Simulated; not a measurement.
# Simulated STM of Mo(100)-p(2x2)-Sb, bridge site, part 3 of 3

Wanted: filled- and empty-state images of Mo(100)-p(2x2)-Sb, bridge site.

Plane-wave DFT, LDA, built-in PAW (the session's first sound run).

So far, work function, upper face (eV): step 2 (relaxing the slab) 4.91; step 3 (band densities for the images) 4.90.

## 4. The same run with other settings

Level of this step: plane-wave DFT, LDA, built-in PAW; Tersoff-Hamann images.

A run with a changed input: it repeats the earlier run that gave the images with kpoints.mp_grid.grid from [10, 10, 1] to [3, 3, 1]; its output block differs too.

input.yaml

```yaml
crystal:
  lattice:
    - [6.3, 0.0, 0.0]
    - [0.0, 6.3, 0.0]
    - [0.0, 0.0, 25.839226457]
  atoms:
    - { symbol: Mo, position: [0.0, 0.0, 0.328957216] }
    - { symbol: Mo, position: [0.0, 0.5, 0.328957216] }
    - { symbol: Mo, position: [0.5, 0.0, 0.328957216] }
    - { symbol: Mo, position: [0.5, 0.5, 0.328957216] }
    - { symbol: Mo, position: [0.25, 0.25, 0.3899110531] }
    - { symbol: Mo, position: [0.25, 0.75, 0.3899110531] }
    - { symbol: Mo, position: [0.75, 0.25, 0.3899110531] }
    - { symbol: Mo, position: [0.75, 0.75, 0.3899110531] }
    - { symbol: Mo, position: [-0.0014829123, 0.0, 0.4475372778] }
    - { symbol: Mo, position: [-0.0008123331, 0.5, 0.4483407609] }
    - { symbol: Mo, position: [0.5014829123, 0.0, 0.4475372778] }
    - { symbol: Mo, position: [0.5008123331, 0.5, 0.4483407609] }
    - { symbol: Mo, position: [0.25, 0.247514585, 0.5084413367] }
    - { symbol: Mo, position: [0.25, 0.752485415, 0.5084413367] }
    - { symbol: Mo, position: [0.75, 0.2546581284, 0.5095938643] }
    - { symbol: Mo, position: [0.75, 0.7453418716, 0.5095938643] }
    - { symbol: Mo, position: [-0.0193770427, 0.0, 0.5629772112] }
    - { symbol: Mo, position: [0.0371341345, 0.5, 0.5645886401] }
    - { symbol: Mo, position: [0.5193770427, 0.0, 0.5629772112] }
    - { symbol: Mo, position: [0.4628658655, 0.5, 0.5645886401] }
    - { symbol: Sb, position: [0.25, 0.0, 0.6412983782] }
kpoints:
  mp_grid: { grid: [3, 3, 1] }
hamiltonian:
  xc: lda
scf:
  occupations: { method: fermi_dirac, width: 0.05 }
  convergence: { dr2_threshold: 1.0e-09 }
  n_extra_bands: 39
efield:
  axis: 3
  dipole_correction: true
  ramp_position: 0.97
  ramp_width: 0.06
output:
  band_densities: [{ e_range: [-0.5, 0] }, { e_range: [0, 0.5] }]
  write_potential: true
  write_density: true
  volumetric_format: npy
```

Started as:

```
$ dft run input.yaml --threads 4 --pin off --max-ram 12288MiB --backend cpu --events-out ev --progress --plain --runs-dir out
```

Numbers of over 12 decimals in the logs are rounded to 6 here.

What it wrote:

```text
[...]
Crystal: 21 atoms, lattice volume = 1025.559 Å³
Basis set: ecut = 420 eV, 20059 PW (Γ)
Bands: 187, of which v1, the nominal top of the filled ones, is band 148 counted from 1 (147 counted from 0)
Symmetry: 4 space group operations
[...]
k-points: 4 of 9
[...]
SCF iter   1: F=—  HF=-103174.917254 eV  |F-HF|=—  |Δ(HF+E_count)|=         —  Δρ=8.81e-3  dr2=3.93e0  ethr=1.77e-3  p=-0.012 e·Å  D=-2.15e-3 V/Å  ΔV_dip=0.06 eV  dr2_dipole=2.55e-1  V_vac-E_F(+/−)=4.29/4.24 eV  ⟨swp⟩=9.2  Hψ=3648  notcnv=0  defer=15
[...]
SCF iter  12: F=-103174.639717 eV  HF=-103174.639717 eV  |F-HF|=1.31e-10  |Δ(HF+E_count)|=   3.42e-9  Δρ=1.67e-7  dr2=6.06e-10  ethr=1.00e-12  p=-0.124 e·Å  D=-2.19e-2 V/Å  ΔV_dip=0.57 eV  dr2_dipole=4.20e-12  V_vac-E_F(+/−)=4.86/4.30 eV  ⟨swp⟩=14.2  Hψ=2558  notcnv=0
SCF 1 converged in 12 iterations: F = -103174.639717 eV  dr2 = 6.06e-10
[...]
SCF converged after 12 iterations
Free energy (F): -103174.639717 eV
[...]
Internal energy: -103174.477577 eV  (E = F + TS)
E sigma→0 (E₀):  -103174.558647 eV
Entropy (-TS):   -0.162140 eV (-7.721 meV/atom)
Fermi energy:    3.608372 eV
Dipole field:    D = -0.021937 V/Å  (p = -0.124332 e·Å, saw-weighted, corrected)
Work function:   Φ+ = 4.8621 eV   Φ− = 4.2953 eV
[...]
--- Band table (eV) ---
  k-point 0: bands = [... 144 lower, 3.3918, 3.4745, 3.4798, 3.6465, 3.7732, 3.8639, 3.9158, 4.2357, ... 35 higher]
  k-point 1: bands = [... 144 lower, 3.4810, 3.5910, 3.6690, 3.7333, 3.7604, 3.8174, 3.8683, 3.9524, ... 35 higher]
  k-point 2: bands = [... 144 lower, 3.2562, 3.6346, 3.7328, 3.7392, 3.8075, 3.8764, 3.9325, 3.9682, ... 35 higher]
  k-point 3: bands = [... 144 lower, 3.1789, 3.2749, 3.3556, 3.4241, 3.4995, 3.6298, 3.7438, 3.7809, ... 35 higher]
--- Band densities, each state counted as filled ---
  window                                       electrons  max residual (eV)  cut levels
  e_range: [-0.5, 0]                            8.444444             2.6e-6           0
  e_range: [0, 0.5]                            13.333333             1.9e-5           0
```

Run time: 53 s. Hardware: 4 threads of Arm Neoverse V1, shared host; peak memory 3.3 GiB; 3.1 min of CPU time.

| quantity | this run | earlier run | difference |
| --- | --- | --- | --- |
| work function, upper face (eV) | 4.862 | 4.905 | -0.042 |
| work function, lower face (eV) | 4.295 | 4.328 | -0.032 |
| dipole along the normal (e·Å) | -0.1243 | -0.1265 | 0.0022 |
| decay constant at -0.5 V (Å⁻¹) | 1.268 | 1.264 | 0.0047 |
| corrugation at -0.5 V, setpoint from 3.5 Å (Å) | 1.503 | 1.699 | -0.20 |
| decay constant at +0.5 V (Å⁻¹) | 1.203 | 1.218 | -0.014 |
| corrugation at +0.5 V, setpoint from 3.5 Å (Å) | 1.450 | 1.455 | -0.0053 |

What moves beyond 0.01 in its unit (for the dipole 0.5 % and 5e-5 e·Å, for corrugations under 0.1 Å a tenth of their size): corrugation at -0.5 V, setpoint from 3.5 Å (-0.195 Å), work function, upper face (-0.0424 eV), dipole along the normal (+0.0022 e·Å), work function, lower face (-0.0324 eV) and decay constant at +0.5 V (-0.0145 Å⁻¹).

The change shows in the results, which are not taken further.

## 5. A changed input

Another changed input: it repeats the earlier run that gave the images with scf.occupations.width from 0.05 removed and scf.occupations.method from fermi_dirac to tetrahedron_uncorrected; its output block differs too.

input.yaml, as its differences from that of step 4:

```diff
@@ -28,3 +28,3 @@
 kpoints:
-  mp_grid: { grid: [3, 3, 1] }
+  mp_grid: { grid: [10, 10, 1] }
 hamiltonian:
@@ -32,3 +32,3 @@
 scf:
-  occupations: { method: fermi_dirac, width: 0.05 }
+  occupations: { method: tetrahedron_uncorrected }
   convergence: { dr2_threshold: 1.0e-09 }
```

What it wrote:

```text
[...]
Crystal: 21 atoms, lattice volume = 1025.559 Å³
Basis set: ecut = 420 eV, 20059 PW (Γ)
Bands: 187, of which v1, the nominal top of the filled ones, is band 148 counted from 1 (147 counted from 0)
Symmetry: 4 space group operations
[...]
k-points: 36 of 100
[...]
SCF iter   1: F=—  HF=-103174.914669 eV  |F-HF|=—  |Δ(HF+E_count)|=         —  Δρ=9.25e-3  dr2=4.38e0  ethr=1.77e-3  p=-0.012 e·Å  D=-2.15e-3 V/Å  ΔV_dip=0.06 eV  dr2_dipole=4.20e-2  V_vac-E_F(+/−)=4.34/4.29 eV  ⟨swp⟩=9.7  Hψ=30647  notcnv=0  defer=719
[...]
SCF iter  41: F=-103174.624707 eV  HF=-103174.624707 eV  |F-HF|=5.24e-10  |Δ(HF+E_count)|=  2.47e-10  Δρ=1.39e-7  dr2=7.39e-10  ethr=1.00e-12  p=-0.123 e·Å  D=-2.18e-2 V/Å  ΔV_dip=0.56 eV  dr2_dipole=9.66e-14  V_vac-E_F(+/−)=4.90/4.34 eV  ⟨swp⟩=1.0  Hψ=14367  notcnv=0
SCF 1 converged in 41 iterations: F = -103174.624707 eV  dr2 = 7.39e-10
[...]
SCF converged after 41 iterations
Stability not checked: this state was not tested for a lower state beside it, because the mixer in use, unlike msr1, does not test its closes by its own steps (another_mixer; see scf.mixing.algorithm and scf.lower_state_search)
Free energy (F): -103174.624707 eV
[...]
Internal energy: -103174.624665 eV  (E = F + TS)
E sigma→0 (E₀):  -103174.624707 eV
Entropy (-TS):   -0.000042 eV (-0.002 meV/atom)
Fermi energy:    3.563208 eV
Dipole field:    D = -0.021785 V/Å  (p = -0.123470 e·Å, saw-weighted, corrected)
Work function:   Φ+ = 4.9034 eV   Φ− = 4.3405 eV
[...]
--- Band table (eV; the first three rows and the last of 36) ---
  k-point 0: bands = [... 144 lower, 3.3933, 3.4776, 3.5004, 3.6475, 3.7782, 3.8731, 3.9112, 4.2397, ... 35 higher]
  k-point 1: bands = [... 144 lower, 3.4467, 3.5054, 3.6150, 3.7082, 3.7318, 3.7744, 3.9646, 4.1173, ... 35 higher]
  k-point 2: bands = [... 144 lower, 3.5049, 3.5806, 3.5920, 3.6748, 3.7921, 3.8160, 3.8597, 4.1427, ... 35 higher]
  k-point 35: bands = [... 144 lower, 3.1379, 3.2542, 3.2589, 3.2597, 3.2619, 3.4971, 3.5003, 3.5135, ... 35 higher]
--- Band densities, each state counted as filled ---
  window                                       electrons  max residual (eV)  cut levels
  e_range: [-0.5, 0]                           10.520000             1.9e-6           0
  e_range: [0, 0.5]                            10.260000             5.1e-3           0
```

Wall time 14 min (4 threads); peak memory 8.4 GiB; 57 min of CPU time.

Numbers from this step:

```yaml
work_function_upper_face: 4.903 eV
work_function_lower_face: 4.340 eV
dipole_along_the_normal: -0.1235 e·Å
decay_constant_at_minus_0p5_v: 1.263 Å⁻¹
step_between_the_vacuum_levels: 0.5629 eV
```

Tip height over the top atom over a1 and a2. Constant current at the density 9.709e-06 e/Å^3, sample bias -0.5 V.

Ten even steps from '_' (2.30 Å) to '@' (4.00 Å):
```
%%%%@@@@@@@@@@@@@@@@%%%%##**++==----====****##
%%%%@@@@@@@@@@@@@@@@%%%%##**++==------==++**##
##%%%%@@@@@@@@@@@@@@%%####**++==------==++**##
##%%%%%%@@@@@@@@@@%%%%##****++==--::--==++**##
####%%%%%%%%%%%%%%%%####**++==--::::::--==++**
**####%%%%%%%%%%%%####**++++==::::..::--==++**
++**################****++==--::......::--==++
++++****########******++==--::....__..::--====
==++++**************++====--::..______..::--==
====++++********++++++==--::..________..::::--
--==++++++++++++++++====--::..__________..::--
--====++++++++++++++==----::..__________..::--
--==++++++****++++++====--::..________....::--
==++++************++++==--::....______..::--==
==++******####******++++==--::..______..::--==
++****############****++++==--::......::--==++
****####%%%%%%%%######**++==--::....::::==++++
**####%%%%%%%%%%%%%%##****++==--::::::--==++**
####%%%%@@@@@@@@%%%%%%##**++==--::::--==++****
##%%%%@@@@@@@@@@@@%%%%####**++==------==++**##
##%%@@@@@@@@@@@@@@@@%%%%##**++==------==++**##
%%%%@@@@@@@@@@@@@@@@%%%%##**++==------==++**##
%%%%@@@@@@@@@@@@@@@@%%%%##**++==----==++****##
```
Columns: a1 from 0 to 0.978; rows upwards: a2 from 0 to 0.978.

Tip height over the top atom over a1 and a2. Constant current at the density 8.092e-06 e/Å^3, sample bias +0.5 V.

Ten even steps from '_' (2.60 Å) to '@' (4.05 Å):
```
##%%%%@@@@@@@@@@@@@@%%##**++==::....::--==++**
##%%%%@@@@@@@@@@@@%%%%##**++--::......::==++**
**##%%@@@@@@@@@@@@%%%%##**==--::......::--++**
**##%%%%%%@@@@@@%%%%##**++==--....__..::--==++
++**##%%%%%%%%%%%%####**++--::..______..::==++
++****##############**++==--..________..::--==
==++****########****++==--::..__________..::--
--==++++********++++==--::....__________..::--
----==++++++++++++====--::..____________....::
::----==============--::::..______________..::
::----============----::....______________..::
::::----==========----::....______________....
::----============----::....______________..::
::--====++++++++====--::::..______________..::
--====++++****++++++==--::..____________....::
====++************++++==--::..__________..::--
==++**############**++++--::..__________..--==
++**####%%%%%%%%####**++==--::..______..::--++
**####%%%%%%%%%%%%####**++==::..______..--==++
**##%%%%@@@@@@@@%%%%##**++==--::..__..::--++**
####%%@@@@@@@@@@@@%%%%##**++--::......::==++**
##%%%%@@@@@@@@@@@@@@%%##**++--::......--==++**
##%%%%@@@@@@@@@@@@@@%%##**++==::....::--==++**
```
Columns: a1 from 0 to 0.978; rows upwards: a2 from 0 to 0.978.

| quantity | this run | earlier run | difference |
| --- | --- | --- | --- |
| work function, upper face (eV) | 4.903 | 4.905 | -0.0012 |
| work function, lower face (eV) | 4.340 | 4.328 | 0.013 |
| dipole along the normal (e·Å) | -0.1235 | -0.1265 | 0.0031 |
| decay constant at -0.5 V (Å⁻¹) | 1.263 | 1.264 | -3.9e-4 |
| corrugation at -0.5 V, setpoint from 3.5 Å (Å) | 1.697 | 1.699 | -0.0012 |
| decay constant at +0.5 V (Å⁻¹) | 1.218 | 1.218 | -3.5e-4 |
| corrugation at +0.5 V, setpoint from 3.5 Å (Å) | 1.455 | 1.455 | -5.3e-4 |

What moves beyond 0.01 in its unit (for the dipole 0.5 % and 5e-5 e·Å, for corrugations under 0.1 Å a tenth of their size): dipole along the normal (+0.00306 e·Å) and work function, lower face (+0.0128 eV).

## 6. Outcome

| Item | Value |
| --- | --- |
| work function | 4.90 eV |
| filled states, sample bias -0.1 V, setpoint the mean density at 3.5 Å | corrugation 1.4 Å, highest over Sb |
| filled states, sample bias -0.5 V, setpoint the mean density at 3.5 Å | corrugation 1.7 Å, highest over Sb |
| filled states, sample bias -1 V, setpoint the mean density at 3.5 Å | corrugation 1.9 Å, highest over Sb |
| empty states, sample bias +0.1 V, setpoint the mean density at 3.5 Å | corrugation 1.6 Å, highest over Sb |
| empty states, sample bias +0.5 V, setpoint the mean density at 3.5 Å | corrugation 1.5 Å, highest over Sb |
| empty states, sample bias +1 V, setpoint the mean density at 3.5 Å | corrugation 1.5 Å, highest over Sb |

What this shows: The bright spots lie over Sb in the filled states and over Sb in the empty states, with corrugations from 1.4 to 1.9 Å. Between 3 and 5 Å the density falls as exp(−2κz) with κ from 1.15 to 1.30 Å⁻¹, so the current drops by a factor of 9.9 to 13 per ångström. Windows of 0.1 eV or less hold few states of the mesh, so their images are sensitive to sampling. The Tersoff-Hamann model takes an s-wave tip and leaves out forces between tip and sample. The in-plane cell was held at the value typed in, not relaxed. Spin-orbit coupling is left out, which matters for the bands of elements this heavy.

[Logs are printed without paths, hosts, clocks, repeated set-up lines and the standing remarks that a program may print on its own settings, such as how far it seeks lower states.]

[Hosts, paths, dates, database ids (printed as entryN), source tags and the programs' standing remarks are cut or masked in the printed files.]
